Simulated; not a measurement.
```cif
data_tatise3s
_symmetry_space_group_name_H-M 'R3m:H'
_symmetry_Int_Tables_number 160
_cell_length_a 3.4551
_cell_length_b 3.4551
_cell_length_c 41.8026
_cell_angle_alpha 90.000
_cell_angle_beta 90.000
_cell_angle_gamma 120.000
_cell_volume 432.17
loop_
_atom_site_label
_atom_site_type_symbol
_atom_site_symmetry_multiplicity
_atom_site_Wyckoff_symbol
_atom_site_fract_x
_atom_site_fract_y
_atom_site_fract_z
_atom_site_occupancy
Ta1 Ta 3 a 0.00000 0.00000 0.08654 1
Se1 Se 3 a 0.33333 0.66667 0.04565 1
Se2 Se 3 a 0.00000 0.00000 0.21056 1
Se3 Se 3 a 0.33333 0.66667 0.28644 1
Ti1 Ti 3 a 0.66667 0.33333 0.24849 1
S1 S 3 a 0.33333 0.66667 0.12222 1
_calc_subject 'TaTiSe3S, from a guessed structure to a relaxed one'
_calc_method 'DFT, PBE, plane-wave PAW, files of the set soft_1, scalar-relativistic, no spin, cell and ions relaxed at zero pressure; PAW set soft_1'
_calc_program 'unnamed code'
_calc_settings 'cutoff 420 eV, 9×9×9 k-mesh, Fermi-Dirac occupations, smearing width 0.05 eV, PAW set soft 1'
_calc_cost '1 run, 2.1 min in all on 4 threads of Arm Neoverse V1, shared host (the runs of this entry)'
_calc_notes 'This run has no spin polarisation although its electron count is odd. Spin-orbit coupling is left out, which can matter for elements this heavy. The runs have no spin, and magnetism wasn’t tested.'
_calc_space_group_relaxed 'R3m'
_calc_conventional_cell 'a = 3.455, b = 3.455, c = 41.803 Å; α = 90.0°, β = 90.0°, γ = 120.0°'
_calc_volume_per_atom '24.01 Å³ (guess 21.82)'
```

```cif
data_cu3hgs4
_symmetry_space_group_name_H-M 'P-43m'
_symmetry_Int_Tables_number 215
_cell_length_a 5.3959
_cell_length_b 5.3959
_cell_length_c 5.3959
_cell_angle_alpha 90.000
_cell_angle_beta 90.000
_cell_angle_gamma 90.000
_cell_volume 157.11
loop_
_atom_site_label
_atom_site_type_symbol
_atom_site_symmetry_multiplicity
_atom_site_Wyckoff_symbol
_atom_site_fract_x
_atom_site_fract_y
_atom_site_fract_z
_atom_site_occupancy
Hg1 Hg 1 a 0.00000 0.00000 0.00000 1
Cu1 Cu 3 c 0.50000 0.00000 0.50000 1
S1 S 4 e 0.27101 0.27101 0.27101 1
_calc_subject 'A hypothetical structure for Cu3HgS4'
_calc_method 'DFT, PBE, plane-wave PAW, files of the set soft_1, scalar-relativistic, ferromagnetic start, cell and ions relaxed at zero pressure; PAW set soft_1'
_calc_program 'unnamed code'
_calc_settings 'cutoff 420 eV, 5×5×5 k-mesh, Fermi-Dirac occupations, smearing width 0.05 eV, collinear spin, PAW set soft 1, starting moments 0 0.6 0.6 0.6 0 0 0 0 μB'
_calc_cost '1 run, 37 s in all on 4 threads of Arm Neoverse V1, shared host (the runs of this entry)'
_calc_notes 'The program’s warnings: seeded moment not kept. Spin-orbit coupling is left out, which can matter for elements this heavy.'
_calc_space_group_relaxed 'P-43m'
_calc_conventional_cell 'a = 5.396, b = 5.396, c = 5.396 Å; α = 90.0°, β = 90.0°, γ = 90.0°'
_calc_volume_per_atom '19.64 Å³ (guess 21.42)'
_calc_total_moment '0.00 μB in the cell of 8 atoms'
```

[Logs are printed without paths, hosts, clocks, repeated set-up lines and the standing remarks that a program may print on its own settings, such as how far it seeks lower states.]

[Hosts, paths, dates, database ids (printed as entryN), source tags and the programs' standing remarks are cut or masked in the printed files.]
